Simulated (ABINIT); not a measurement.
Computed results, one entry a study.

**LiPbF3 (Pm-3m): zone-centre phonons**

It takes space group Pm-3m (No. 221, cubic). The conventional cell has a = 4.676 Å, b = 4.676 Å, c = 4.676 Å, α = 90.00°, β = 90.00°, γ = 90.00°. Nearest to Li lie 12 F at 3.31 Å. Nearest to Pb lie 6 F at 2.34 Å. Nearest to F lie 2 Pb at 2.34 Å. Farther neighbours and most contacts between anions are not listed.

```xyz
5
Lattice="4.6758 0.0000 0.0000 0.0000 4.6758 0.0000 0.0000 0.0000 4.6758" Properties=species:S:1:pos:R:3 pbc="T T T"
Li    0.0000    0.0000    0.0000
Pb    2.3379    2.3379    2.3379
F     0.0000    2.3379    2.3379
F     2.3379    0.0000    2.3379
F     2.3379    2.3379    0.0000
```

| Quantity | Value |
| --- | --- |
| method | DFT LDA, scalar-relativistic, plane waves, PseudoDojo norm-conserving pseudopotentials |
| program | ABINIT 10.8.3 |
| settings of one run | cutoff 34 Ha, 6×6×6 k-mesh, nonlocal form Legendre, methfessel-paxton occupations, smearing width 0.01 Ha, q point (0, 0, 0), tolvrs 1.00e-10 |
| notes | The structure was built from a prototype and need not be the compound’s stable phase. A gap of 1.4 eV stands on the final mesh although smearing was kept, so ε∞, Born charges and the LO-TO term are missing. These are harmonic frequencies at zero temperature: anharmonic shifts and linewidths and thermal expansion are left out. Spin-orbit coupling is left out, which can matter for the heavy elements here. In a metal the frequencies hang on the k mesh and the smearing, most of all near Kohn anomalies. |
| space group after relaxation | Pm-3m |
| volume per atom | 20.4 Å³ |
| gap on the k-mesh | 1.42 eV |
| highest optical zone-centre mode (no LO-TO term) | 252.4 cm⁻¹ |
| lowest optical zone-centre mode | -219.1 cm⁻¹ |
| imaginary optical modes at the zone centre (no q mesh in this session) | yes |

At the LDA level the optical modes of LiPbF3 (Pm-3m) at the zone centre run from 219i to 252 cm⁻¹, so the structure is a saddle point, with 6 modes beyond 10i cm⁻¹ there. The base run prints -1.8 GPa, mostly the error of a finite basis; the relaxation, with a smoothed and higher cutoff, had brought the cell to rest. An error of this size shows a cutoff that is short for these files.

Measured cost of this study's runs, whether or not they are used above (ABINIT, LDA, LiPbF3, 5 atoms), on shared hosts:

| run | k-mesh | cutoff | hardware | runs | wall time |
| --- | --- | --- | --- | --- | --- |
| single point | 6×6×6 | 34 Ha | 4 MPI ranks of Arm Neoverse V1 | 2 | 20 to 46 s each |
| relax cell and atoms | 4×4×4 | 34 Ha | 4 MPI ranks of Arm Neoverse V1 | 2 | 2 to 2.1 min each |
| relax cell and atoms | 6×6×6 | 42 Ha | 4 MPI ranks of Arm Neoverse V1 | 1 | 3.6 min |
| zone-centre linear response | 6×6×6 | 34 Ha | 4 MPI ranks of Arm Neoverse V1 | 1 | 7 min |
| zone-centre analysis | 6×6×6 | 34 Ha | 1 thread of Arm Neoverse V1 | 2 | 0.5 to 0.51 s each |

Each time is that of one step. Some steps read the files of earlier runs, which need not all be listed here.

[Host names and launcher messages were left out of these logs when they were recorded.]

[Logs are printed without paths, hosts, clocks, repeated set-up lines and the standing remarks that a program may print on its own settings, such as how far it seeks lower states.]

[Hosts, paths, dates, database ids (printed as entryN), source tags and the programs' standing remarks are cut or masked in the printed files.]
